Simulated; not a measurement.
# Lattice dynamics of La3PbC (Pm-3m)

Task: relax La3PbC (Pm-3m), then find its harmonic phonons.

Main program and level: unnamed code; DFT PBEsol, scalar-relativistic, plane waves, PAW; PAW set soft_1.

**1. The structure**

The structure is cubic, space group Pm-3m (No. 221). Conventional cell: a = 5.239 Å, b = 5.239 Å, c = 5.239 Å, α = 90.00°, β = 90.00°, γ = 90.00°. La has 2 C at 2.62 Å and 4 Pb at 3.70 Å and 8 La at 3.70 Å nearest. Pb has 12 La at 3.70 Å nearest. Nearest to C lie 6 La at 2.62 Å. Farther neighbours are not listed.

**2. Relaxation**

Harmonic phonons are second derivatives at a point where the forces vanish, and they are wanted at zero stress, so atoms and cell are relaxed first.

Contents of input.yaml:

```yaml
crystal:
  lattice:
    - [5.2391679967, 0.0, 0.0]
    - [0.0, 5.2391679967, 0.0]
    - [0.0, 0.0, 5.2391679967]
  atoms:
    - { symbol: La, position: [0.5, 0.0, 0.5] }
    - { symbol: La, position: [0.0, 0.5, 0.5] }
    - { symbol: La, position: [0.5, 0.5, 0.0] }
    - { symbol: Pb, position: [0.0, 0.0, 0.0] }
    - { symbol: C, position: [0.5, 0.5, 0.5] }
kpoints:
  mp_grid: { grid: [8, 8, 8] }
hamiltonian:
  xc: pbesol
  pseudopotentials: { kind: paw, paw: { folder: soft_1 }, xc_functional: pbe }
scf:
  occupations: { method: gaussian, width: 0.1 }
output:
  forces: true
  stress: true
  eigenvalues: true
  write_density: true
  write_potential: true
  elf: true
  volumetric_format: npy
relax:
  adjacent_minimum: "off"
  f_tol: 0.005
  max_steps: 80
  cell: { stress_tol: 0.05 }
```

Run with:

```
$ dft run input.yaml --threads 4 --pin off --max-ram 10240MiB --backend cpu --events-out ev --progress --plain --runs-dir out
```

Numbers of over 12 decimals in the logs are rounded to 6 here.

The log of the run:

```text
Engine: dft, aarch64-unknown-linux-gnu
Pseudopotentials: kind: paw
Pseudopotential: La, paw, valence charge 11, recommended cutoff 420 eV (normal), soft_1/La.paw
Pseudopotential: Pb, paw, valence charge 14, recommended cutoff 420 eV (normal), soft_1/Pb.paw
Pseudopotential: C, paw, valence charge 4, recommended cutoff 420 eV (normal), soft_1/C.paw
Functional definition: PBEsol
  exchange = pbesol_x
  correlation = pbesol_c
Crystal: 5 atoms, lattice volume = 143.809 Å³
Basis set: ecut = 420 eV, 2801 PW (Γ), exchange–correlation on 72×72×72 points (8 copies of the dense FFT grid, shifted against one another)
Bands: 31, of which v1, the nominal top of the filled ones, is band 26 counted from 1 (25 counted from 0)
Symmetry: 48 space group operations
Space group: Pm-3m (ITA 221), of the structure as read, at distance tolerance 5.2e-5 Å
k-points: 35 of 512
Non-local potential: La, projectors of the file, l = 0: 3, l = 1: 2, l = 2: 2, l = 3: 3
Non-local potential: Pb, projectors of the file, l = 0: 2, l = 1: 2, l = 2: 2, l = 3: 1
Non-local potential: C, projectors of the file, l = 0: 2, l = 1: 2, l = 2: 1
PAW form: soft (Blöchl's): semilocal exchange-correlation on the pseudo side does not see the compensation charge
PAW frozen core: La, regenerated for the run's functional, and the local potential with it (the file was generated under x = pbe(κ = 0.804, μ = 0.219515), c = pbe(β = 0.066725))
PAW frozen core: Pb, regenerated for the run's functional, and the local potential with it (the file was generated under x = pbe(κ = 0.804, μ = 0.219515), c = pbe(β = 0.066725))
PAW frozen core: C, regenerated for the run's functional, and the local potential with it (the file was generated under x = pbe(κ = 0.804, μ = 0.219515), c = pbe(β = 0.066725))
PAW one-centre angular grid: La, 590 points (default); XC on 64 Gauss nodes
PAW one-centre angular grid: Pb, 590 points (default); XC on 64 Gauss nodes
PAW one-centre angular grid: C, 110 points (default); XC on 64 Gauss nodes
Initial density: superposition of atomic densities (chi_scale 0.1, normalization cell, long waves kept (reshape's long-wave potential 0.00 eV rms))
Initial wavefunctions: pseudopotential atomic-orbital guess
Functional: x = pbesol(κ = 0.804, μ = 0.123457), c = pbesol(β = 0.046)
SCF iter   1: F=—  HF=-30496.498057 eV  |F-HF|=—  |Δ(HF+E_count)|=         —  Δρ=6.64e-2  dr2=2.58e1  ethr=3.10e-3  ⟨swp⟩=5.9  Hψ=5178  notcnv=0
preconditioner: auto → Kerker (q_TF=auto, 2.295 Å⁻¹)  [metal: Δε(μ)=0.063 eV  Ē_g=11.249 eV  σ=0.100 eV  W_gap=0.34  n_scr=26 (ndim 8)  ℏωp=20.8 eV  f_vac=0.000  D(μ)=3.09/eV (n_scr^D=18)]
SCF iter   2: F=—  HF=-30491.896322 eV  |F-HF|=—  |Δ(HF+E_count)|=    4.60e0  Δρ=2.99e-2  dr2=5.67e0  ethr=3.10e-3  ⟨swp⟩=4.5  Hψ=2567  notcnv=0  defer=22
SCF iter   3: F=—  HF=-30490.583052 eV  |F-HF|=—  |Δ(HF+E_count)|=    1.31e0  Δρ=1.16e-2  dr2=8.46e-1  ethr=3.10e-3  ⟨swp⟩=4.0  Hψ=2329  notcnv=0  defer=27
SCF iter   4: F=—  HF=-30490.370061 eV  |F-HF|=—  |Δ(HF+E_count)|=   2.13e-1  Δρ=4.26e-3  dr2=3.54e-2  ethr=1.66e-3  ⟨swp⟩=3.7  Hψ=1954  notcnv=0  defer=28
SCF iter   5: F=—  HF=-30490.364674 eV  |F-HF|=—  |Δ(HF+E_count)|=   5.39e-3  Δρ=1.64e-3  dr2=8.77e-3  ethr=6.95e-5  ⟨swp⟩=2.1  Hψ=1463  notcnv=0  defer=26
SCF iter   6: F=—  HF=-30490.362800 eV  |F-HF|=—  |Δ(HF+E_count)|=   1.87e-3  Δρ=5.27e-4  dr2=5.72e-4  ethr=1.72e-5  ⟨swp⟩=2.5  Hψ=1666  notcnv=0  defer=26
SCF iter   7: F=—  HF=-30490.362690 eV  |F-HF|=—  |Δ(HF+E_count)|=   1.09e-4  Δρ=1.56e-4  dr2=6.43e-5  ethr=1.12e-6  ⟨swp⟩=2.0  Hψ=1564  notcnv=0  defer=26
SCF iter   8: F=—  HF=-30490.362681 eV  |F-HF|=—  |Δ(HF+E_count)|=   8.95e-6  Δρ=4.56e-5  dr2=5.63e-6  ethr=1.26e-7  ⟨swp⟩=2.0  Hψ=1480  notcnv=0  defer=26
SCF iter   9: F=—  HF=-30490.362681 eV  |F-HF|=—  |Δ(HF+E_count)|=   8.65e-7  Δρ=7.44e-6  dr2=1.49e-7  ethr=1.10e-8  ⟨swp⟩=2.3  Hψ=1756  notcnv=0  defer=26
SCF iter  10: F=-30490.362681 eV  HF=-30490.362681 eV  |F-HF|=7.37e-9  |Δ(HF+E_count)|=   1.01e-8  Δρ=2.25e-6  dr2=1.13e-8  ethr=1.96e-10  ⟨swp⟩=18.9  Hψ=10216  notcnv=0
SCF 1 converged in 10 iterations: F = -30490.362681 eV  dr2 = 1.13e-8
  greatest PAW one-centre occupation: 0.976 electrons in one spin orbital (limit 2), on the Pb atom at site 3 (counted from 0), in its partial waves of l = 2
relax step   1: F+E_penalty+E_count = -30490.36268060 eV  Δ(F+E_penalty+E_count) = +0.000e0 eV  max|allowed force component| = 1.012e-29 eV/Å  Δτ_max = 0.0000 Å  P = -2.462 GPa  Ω = 143.809 Å³  (10 SCF iters, dr2 threshold 1.00e-7 eV, accepted)
Crystal: 5 atoms, lattice volume = 131.668 Å³
Basis set: ecut = 420 eV, 2553 PW (Γ), exchange–correlation on 72×72×72 points (8 copies of the dense FFT grid, shifted against one another)
Initial density: handed on by an earlier stage of this run
Initial wavefunctions: those handed on with the density
iter 1 solved again at ethr=9.92e-4 eV; its pass at ethr=3.10e-3 eV (dr2=5.06e-1 eV) is discarded
SCF iter   1: F=—  HF=-30490.452921 eV  |F-HF|=—  |Δ(HF+E_count)|=         —  Δρ=1.23e-2  dr2=5.47e-1  ethr=9.92e-4  ⟨swp⟩=1.2  Hψ=7019  notcnv=0
preconditioner: auto → Kerker (q_TF=auto, 2.329 Å⁻¹)  [metal: Δε(μ)=0.057 eV  Ē_g=12.320 eV  σ=0.100 eV  W_gap=0.29  n_scr=26 (ndim 8)  ℏωp=21.7 eV  f_vac=0.000  D(μ)=1.96/eV (n_scr^D=6)]
SCF iter   2: F=—  HF=-30490.366582 eV  |F-HF|=—  |Δ(HF+E_count)|=   8.63e-2  Δρ=3.98e-3  dr2=5.99e-2  ethr=9.92e-4  ⟨swp⟩=2.9  Hψ=1619  notcnv=0
SCF iter   3: F=—  HF=-30490.354779 eV  |F-HF|=—  |Δ(HF+E_count)|=   1.18e-2  Δρ=2.17e-3  dr2=2.67e-2  ethr=1.17e-4  ⟨swp⟩=2.1  Hψ=1503  notcnv=0  defer=4
SCF iter   4: F=—  HF=-30490.347524 eV  |F-HF|=—  |Δ(HF+E_count)|=   7.26e-3  Δρ=6.27e-4  dr2=6.68e-4  ethr=5.24e-5  ⟨swp⟩=2.0  Hψ=1360  notcnv=0  defer=6
SCF iter   5: F=—  HF=-30490.347441 eV  |F-HF|=—  |Δ(HF+E_count)|=   8.24e-5  Δρ=1.80e-4  dr2=1.07e-4  ethr=1.31e-6  ⟨swp⟩=2.0  Hψ=1957  notcnv=0  defer=6
SCF iter   6: F=—  HF=-30490.347437 eV  |F-HF|=—  |Δ(HF+E_count)|=   4.74e-6  Δρ=4.00e-5  dr2=3.41e-6  ethr=2.10e-7  ⟨swp⟩=2.1  Hψ=1402  notcnv=0  defer=6
SCF iter   7: F=-30490.347436 eV  HF=-30490.347436 eV  |F-HF|=1.77e-7  |Δ(HF+E_count)|=   5.66e-7  Δρ=1.26e-5  dr2=2.94e-7  ethr=9.80e-10  ⟨swp⟩=17.1  Hψ=11251  notcnv=0
SCF 2 converged in 7 iterations: F = -30490.347436 eV  dr2 = 2.94e-7
relax step   2: F+E_penalty+E_count = -30490.34743577 eV  Δ(F+E_penalty+E_count) = +1.524e-2 eV  max|allowed force component| = 1.988e-29 eV/Å  Δτ_max = 0.0000 Å  P = +3.300 GPa  Ω = 131.668 Å³  energy of the carried Pulay correction = +2.293e-3 eV  (7 SCF iters, dr2 threshold 5.00e-7 eV, rejected (line search))
Crystal: 5 atoms, lattice volume = 138.359 Å³
Basis set: ecut = 420 eV, 2721 PW (Γ), exchange–correlation on 72×72×72 points (8 copies of the dense FFT grid, shifted against one another)
iter 1 solved again at ethr=4.01e-4 eV; its pass at ethr=3.10e-3 eV (dr2=2.04e-1 eV) is discarded
SCF iter   1: F=—  HF=-30490.448702 eV  |F-HF|=—  |Δ(HF+E_count)|=         —  Δρ=7.42e-3  dr2=2.19e-1  ethr=4.01e-4  ⟨swp⟩=1.1  Hψ=7111  notcnv=0
preconditioner: auto → Kerker (q_TF=auto, 2.310 Å⁻¹)  [metal: Δε(μ)=0.040 eV  Ē_g=12.419 eV  σ=0.100 eV  W_gap=0.22  n_scr=26 (ndim 8)  ℏωp=21.2 eV  f_vac=0.000  D(μ)=2.69/eV (n_scr^D=18)]
SCF iter   2: F=—  HF=-30490.416275 eV  |F-HF|=—  |Δ(HF+E_count)|=   3.24e-2  Δρ=2.44e-3  dr2=2.23e-2  ethr=4.01e-4  ⟨swp⟩=2.3  Hψ=1500  notcnv=0
SCF iter   3: F=—  HF=-30490.411884 eV  |F-HF|=—  |Δ(HF+E_count)|=   4.39e-3  Δρ=1.27e-3  dr2=9.32e-3  ethr=4.38e-5  ⟨swp⟩=2.0  Hψ=1474  notcnv=0
SCF iter   4: F=—  HF=-30490.409303 eV  |F-HF|=—  |Δ(HF+E_count)|=   2.58e-3  Δρ=2.23e-4  dr2=1.35e-4  ethr=1.83e-5  ⟨swp⟩=2.0  Hψ=1347  notcnv=0
SCF iter   5: F=—  HF=-30490.409277 eV  |F-HF|=—  |Δ(HF+E_count)|=   2.60e-5  Δρ=9.37e-5  dr2=2.61e-5  ethr=2.65e-7  ⟨swp⟩=2.0  Hψ=1963  notcnv=0
SCF iter   6: F=—  HF=-30490.409286 eV  |F-HF|=—  |Δ(HF+E_count)|=   8.83e-6  Δρ=1.76e-5  dr2=6.58e-7  ethr=5.11e-8  ⟨swp⟩=2.6  Hψ=1708  notcnv=0
SCF iter   7: F=—  HF=-30490.409285 eV  |F-HF|=—  |Δ(HF+E_count)|=   1.57e-6  Δρ=5.24e-6  dr2=3.52e-8  ethr=1.29e-9  ⟨swp⟩=2.4  Hψ=1661  notcnv=0
SCF iter   8: F=—  HF=-30490.409285 eV  |F-HF|=—  |Δ(HF+E_count)|=   2.82e-9  Δρ=1.31e-6  dr2=2.40e-9  ethr=6.89e-11  ⟨swp⟩=2.3  Hψ=1877  notcnv=0
SCF iter   9: F=—  HF=-30490.409285 eV  |F-HF|=—  |Δ(HF+E_count)|=  2.87e-10  Δρ=4.26e-7  dr2=2.21e-10  ethr=4.71e-12  ⟨swp⟩=2.1  Hψ=1776  notcnv=0
SCF iter  10: F=-30490.409285 eV  HF=-30490.409285 eV  |F-HF|=3.64e-12  |Δ(HF+E_count)|=  1.82e-11  Δρ=7.92e-8  dr2=7.86e-12  ethr=1.00e-12  ⟨swp⟩=11.6  Hψ=7390  notcnv=0
SCF 3 converged in 10 iterations: F = -30490.409285 eV  dr2 = 7.86e-12
relax step   3: F+E_penalty+E_count = -30490.40928465 eV  Δ(F+E_penalty+E_count) = -4.660e-2 eV  max|allowed force component| = 2.343e-30 eV/Å  Δτ_max = 0.0000 Å  P = -0.151 GPa  Ω = 138.359 Å³  energy of the carried Pulay correction = +1.005e-3 eV  (10 SCF iters, accepted)
[...]
relax step   4: F+E_penalty+E_count = -30490.40950225 eV  Δ(F+E_penalty+E_count) = -2.176e-4 eV  max|allowed force component| = 5.772e-30 eV/Å  Δτ_max = 0.0000 Å  P = +0.008 GPa  Ω = 138.017 Å³  energy of the carried Pulay correction = +1.069e-3 eV  (6 SCF iters, dr2 threshold 5.71e-8 eV, accepted)
Initial wavefunctions: pseudopotential atomic-orbital guess (no wavefunctions were taken with the density)
iter 1 solved again at ethr=1.31e-7 eV; its pass at ethr=3.10e-3 eV (dr2=6.70e-5 eV) is discarded
SCF iter   1: F=—  HF=-30490.408594 eV  |F-HF|=—  |Δ(HF+E_count)|=         —  Δρ=4.30e-5  dr2=4.56e-7  ethr=1.31e-7  ⟨swp⟩=5.3  Hψ=9305  notcnv=0
preconditioner: auto → Kerker (q_TF=auto, 2.311 Å⁻¹)  [metal: Δε(μ)=0.047 eV  Ē_g=12.363 eV  σ=0.100 eV  W_gap=0.25  n_scr=26 (ndim 8)  ℏωp=21.2 eV  f_vac=0.000  D(μ)=2.51/eV (n_scr^D=18)]
SCF iter   2: F=—  HF=-30490.408605 eV  |F-HF|=—  |Δ(HF+E_count)|=   1.12e-5  Δρ=2.23e-5  dr2=1.03e-7  ethr=8.93e-10  ⟨swp⟩=2.1  Hψ=1985  notcnv=0
SCF iter   3: F=—  HF=-30490.408605 eV  |F-HF|=—  |Δ(HF+E_count)|=   1.82e-7  Δρ=5.95e-6  dr2=2.10e-8  ethr=2.03e-10  ⟨swp⟩=2.1  Hψ=1684  notcnv=0
SCF iter   4: F=—  HF=-30490.408605 eV  |F-HF|=—  |Δ(HF+E_count)|=   7.95e-9  Δρ=1.04e-6  dr2=7.33e-10  ethr=4.11e-11  ⟨swp⟩=2.0  Hψ=1384  notcnv=0
SCF iter   5: F=-30490.408605 eV  HF=-30490.408605 eV  |F-HF|=7.28e-12  |Δ(HF+E_count)|=  1.06e-10  Δρ=1.60e-7  dr2=2.39e-11  ethr=1.00e-12  ⟨swp⟩=7.0  Hψ=7128  notcnv=0
SCF 5 converged in 5 iterations: F = -30490.408605 eV  dr2 = 2.39e-11
relax step   5: F+E_penalty+E_count = -30490.40860504 eV  Δ(F+E_penalty+E_count) = +8.972e-4 eV  max|allowed force component| = 1.367e-30 eV/Å  Δτ_max = 0.0000 Å  P = -0.001 GPa  Ω = 138.017 Å³  stress off target by 1.39e-3 GPa  SCF on the basis re-selected at this cell (its energy is not comparable with the rows above)  (5 SCF iters)
basis re-selected at this cell: Δ(F+E_penalty+E_count) = +8.972e-4 eV, ΔP = -0.009 GPa vs the last step (what re-selecting the basis moved, of the pressure what is left beyond the Pulay correction that the steps carried, after the strain that the cell walked since its last selection, with what the two solves' SCF thresholds leave and, on support functions, any second-order correction that the steps lacked; it is no m [...]
SCF converged after 5 iterations
Free energy (F): -30490.408605 eV
Harris-Foulkes:  -30490.408605 eV  (|F-HF|=7.28e-12)
Internal energy: -30490.396055 eV  (E = F + TS)
E sigma→0 (E₀):  -30490.402330 eV
Entropy (-TS):   -0.012550 eV (-2.510 meV/atom)
Fermi energy:    11.631893 eV
--- Per-component energies (eV) ---
  E_band       = -107.004898
  E_kinetic    = 939.743515
  E_local      = -1996.347549  (includes V_loc(G=0)·N_el)
  E_nonlocal   = 600.335664
  E_hartree    = 744.597039
  E_xc         = -675.543777
  E_vxc        = -629.298794  (∫ρ·V_xc dr)
  E_paw        = -26331.353108  (= ΣΔE_a)
  E_vpaw       = -510.631851  (= ΣTr[D̂ρ^β])
  E_aug_tail   = 0.000001  (compensation charges beyond the density's cutoff)
  E_ewald      = -3772.418219
  E_core_change = 0.590379  (= ΣΔE_core)
  E_smearing   = -0.012550  (= −TS)
  E_closure    = -0.000000  (closes the sum)
  Σ components = -30490.408605   (vs F -30490.408605, Δ=0.00e0)
--- Forces (eV/Å), atoms counted from 1 ---
  atom   1  La    -0.00000000     0.00000000     0.00000000
  atom   2  La    -0.00000000    -0.00000000     0.00000000
  atom   3  La     0.00000000    -0.00000000     0.00000000
  atom   4  Pb    -0.00000000     0.00000000    -0.00000000
  atom   5  C     -0.00000000    -0.00000000     0.00000000
  max |Σ_I F_I| component: 4.60e-30 eV/Å
--- Stress (GPa, compression-positive) ---
       -0.001386       0.000000       0.000000
        0.000000      -0.001386      -0.000000
        0.000000      -0.000000      -0.001386
  P = ⅓ Tr σ = -0.0014 GPa (-0.014 kbar)
--- Band table (eV; the first three rows and the last of 35) ---
  k-point 0: bands = [... 22 lower, 10.8999, 10.8999, 11.6228, 11.6228, 11.6228, 11.6868, 11.6868, 11.6868, ... 1 higher]
  k-point 1: bands = [... 22 lower, 10.8411, 10.9369, 11.2622, 11.5375, 11.5375, 11.5889, 11.8997, 11.8997, ... 1 higher]
  k-point 2: bands = [... 22 lower, 10.5886, 11.0359, 11.2457, 11.3611, 11.3611, 11.8514, 12.3727, 12.3727, ... 1 higher]
  k-point 34: bands = [... 22 lower, 11.0405, 11.0405, 11.0405, 12.7159, 12.7159, 12.7159, 13.0662, 13.0662, ... 1 higher]
--- Relaxed structure (4 steps of the walk, 3 accepted, 1 SCFs on fresh bases) ---
  F+E_penalty+E_count = -30490.40860504 eV   max|allowed force component| = 1.367e-30 eV/Å   (the final SCF, on the basis selected at the relaxed cell)
  cell:  # Å, volume = 138.0166 Å³
    - [5.167857, 0, 0]
    - [0, 5.167857, 0.0]
    - [0, 0.0, 5.167857]
  atoms:
    - { symbol: La, position: [0.5, 0, 0.5] }
    - { symbol: La, position: [0, 0.5, 0.5] }
    - { symbol: La, position: [0.5, 0.5, 0] }
    - { symbol: Pb, position: [0, 0, 0] }
    - { symbol: C, position: [0.5, 0.5, 0.5] }
```

It took 19 s on 4 threads of Arm Neoverse V1, shared host; peak memory 0.57 GiB.

Step by step:

```tsv
step	energy less that of the first step (eV)	largest force component (eV/Å)	pressure (GPa)	volume (Å³)
1	0.0000	0.0000	-2.46	143.81
2	0.0152	0.0000	3.30	131.67
3	-0.0466	0.0000	-0.15	138.36
4	-0.0468	0.0000	0.01	138.02
5*	-0.0459	0.0000	0.00	138.02
```

Relaxation steps marked * repeat the geometry before them on a plane-wave basis chosen anew for their cell, so energy and pressure can jump there. Relaxation step 2 was tried and not accepted.

The run keeps the 48 symmetry operations that it works with, so distortions that break them were not tested.

```tsv
conventional cell, symmetrised	before	after	change
a (Å)	5.239	5.168	-1.4 %
b (Å)	5.239	5.168	-1.4 %
c (Å)	5.239	5.168	-1.4 %
volume (Å³/atom)	28.76	27.60	-4.0 %
```

Final coordinates:

```xyz
5
Lattice="5.1679 0.0000 0.0000 0.0000 5.1679 0.0000 0.0000 0.0000 5.1679" Properties=species:S:1:pos:R:3 pbc="T T T"
La    2.5839    0.0000    2.5839
La    0.0000    2.5839    2.5839
La    2.5839    2.5839    0.0000
Pb    0.0000    0.0000    0.0000
C     2.5839    2.5839    2.5839
```

This step gave:

```
pressure          : -0.001386 GPa
volume per atom   : 27.60 Å³
gap on the k-mesh : 0 eV
```

Valence density in the ac plane at fractional y = 0.500, with atoms of La and C within 0.2 Å of it. It is the smooth field of the valence electrons, not physical close to the nuclei.

Ten even steps from '0' (0.1 e/Å³) to '9' (1.8 e/Å³), each cell a mean:
```
00003799951000
00001577630000
00000133210000
11000111100001
64200123210135
98411367521269
99622588731379
99521478621379
86311245311157
32100112100013
00000122100000
00001356420000
00002699841000
00003899961000
```
Columns run along a (5.2 Å), rows up along c (5.2 Å). Atoms in or near the plane, at fractional coordinates: La at (0.00, 0.50), La at (0.50, 0.00), C at (0.50, 0.50).

Electrostatic potential energy in the ac plane at fractional y = 0.500, with atoms of La and C within 0.2 Å of it. With pseudopotentials it is smooth inside the atoms' cores, unlike the true potential.

Ten even steps from '0' (-31 eV) to '9' (14 eV), each cell a mean:
```
99985024027999
99987310158999
99998755688999
77899988899887
23689988999852
10489831598610
71278500188504
40279600388512
01589965899730
56799998999875
88999877889988
99997522468999
99986101037999
99985047127999
```
Columns run along a (5.2 Å; values clipped at the 3rd and 97th percentile), rows up along c (5.2 Å). Atoms in or near the plane, at fractional coordinates: La at (0.00, 0.50), La at (0.50, 0.00), C at (0.50, 0.50).

ELF in the ac plane at fractional y = 0.500, with atoms of La and C within 0.2 Å of it. It is the smooth field of the valence electrons, not physical close to the nuclei.

Values, 14 rows by 14 columns, each cell a mean:
```
0.33 0.23 0.11 0.22 0.67 0.79 0.43 0.23 0.64 0.80 0.46 0.11 0.15 0.29
0.16 0.13 0.08 0.12 0.44 0.76 0.76 0.72 0.79 0.66 0.26 0.08 0.10 0.15
0.13 0.10 0.06 0.07 0.17 0.39 0.54 0.56 0.49 0.28 0.11 0.06 0.08 0.11
0.51 0.38 0.17 0.10 0.19 0.28 0.31 0.32 0.30 0.25 0.14 0.11 0.26 0.46
0.80 0.77 0.49 0.20 0.38 0.63 0.68 0.68 0.67 0.54 0.25 0.28 0.66 0.80
0.51 0.75 0.71 0.31 0.45 0.77 0.70 0.61 0.77 0.67 0.30 0.49 0.79 0.64
0.06 0.50 0.73 0.37 0.46 0.75 0.34 0.10 0.61 0.68 0.32 0.56 0.72 0.23
0.23 0.63 0.73 0.35 0.46 0.77 0.53 0.34 0.70 0.68 0.31 0.54 0.76 0.43
0.74 0.81 0.62 0.25 0.43 0.74 0.77 0.75 0.77 0.63 0.28 0.39 0.76 0.79
0.71 0.59 0.30 0.14 0.28 0.43 0.46 0.46 0.45 0.38 0.19 0.17 0.44 0.67
0.25 0.17 0.09 0.08 0.14 0.25 0.35 0.37 0.31 0.20 0.10 0.07 0.12 0.22
0.11 0.10 0.07 0.09 0.30 0.62 0.73 0.73 0.71 0.49 0.17 0.06 0.08 0.11
0.25 0.19 0.10 0.17 0.59 0.81 0.63 0.50 0.75 0.77 0.38 0.10 0.13 0.23
0.38 0.25 0.11 0.25 0.71 0.74 0.23 0.06 0.51 0.80 0.51 0.13 0.16 0.33
```
Columns run along a (5.2 Å), rows up along c (5.2 Å). Atoms in or near the plane, at fractional coordinates: La at (0.00, 0.50), La at (0.50, 0.00), C at (0.50, 0.50).

In this step the volume went from 28.76 to 27.60 Å³/atom.

**3. Tight relaxation**

Phonons need a cell at rest on their own settings, so the relaxation is repeated with tight tolerances on forces and stress, using the mesh and the filling of the phonon run that follows.

input.yaml, the sections that differ from step 2:

```yaml
crystal:
  lattice:
    - [5.1678566755, 0.0, 0.0]
    - [0.0, 5.1678566755, 0.0]
    - [0.0, 0.0, 5.1678566755]
  atoms:
    - { symbol: La, position: [0.5, 0.0, 0.5] }
    - { symbol: La, position: [0.0, 0.5, 0.5] }
    - { symbol: La, position: [0.5, 0.5, 0.0] }
    - { symbol: Pb, position: [0.0, 0.0, 0.0] }
    - { symbol: C, position: [0.5, 0.5, 0.5] }
scf:
  occupations: { method: methfessel_paxton, width: 0.2 }
output:
  forces: true
  stress: true
  eigenvalues: true
relax:
  adjacent_minimum: "off"
  f_tol: 0.001
  max_steps: 60
  cell: { stress_tol: 0.01 }
# kpoints, hamiltonian: as in step 2
```

The log of the run:

```text
[...]
Crystal: 5 atoms, lattice volume = 138.017 Å³
Basis set: ecut = 420 eV, 2721 PW (Γ), exchange–correlation on 72×72×72 points (8 copies of the dense FFT grid, shifted against one another)
Bands: 31, of which v1, the nominal top of the filled ones, is band 26 counted from 1 (25 counted from 0)
Symmetry: 48 space group operations
[...]
k-points: 35 of 512
[...]
--- Relaxed structure (1 steps of the walk, 1 accepted, 1 SCFs on fresh bases) ---
[...]
cell:  # Å, volume = 138.0166 Å³
    - [5.1678566755, 0.0, 0.0]
    - [0.0, 5.1678566755, 0.0]
    - [0.0, 0.0, 5.1678566755]
  atoms:
    - { symbol: La, position: [0.5, 0.0, 0.5] }
    - { symbol: La, position: [0.0, 0.5, 0.5] }
    - { symbol: La, position: [0.5, 0.5, 0.0] }
    - { symbol: Pb, position: [0.0, 0.0, 0.0] }
    - { symbol: C, position: [0.5, 0.5, 0.5] }
[key lines of the parts left out:]
SCF converged after 6 iterations
Free energy (F): -30490.401181 eV
Fermi energy:    11.638616 eV
P = ⅓ Tr σ = -0.0031 GPa (-0.031 kbar)
```

It took 7 s on 4 threads; peak memory 0.55 GiB; 27 s of CPU time.

Little changed from the start: no atom moved by 0.005 Å and no cell edge by 0.1 %.

Numbers from this step:

```yaml
pressure: -0.003121 GPa
```

The forces vanish by symmetry and the pressure is -0.003 GPa, within the tolerances set. The cell now holds 27.60 Å³/atom.

(Continued in part 2 of 2.)

[Logs are printed without paths, hosts, clocks, repeated set-up lines and the standing remarks that a program may print on its own settings, such as how far it seeks lower states.]

[Hosts, paths, dates, database ids (printed as entryN), source tags and the programs' standing remarks are cut or masked in the printed files.]
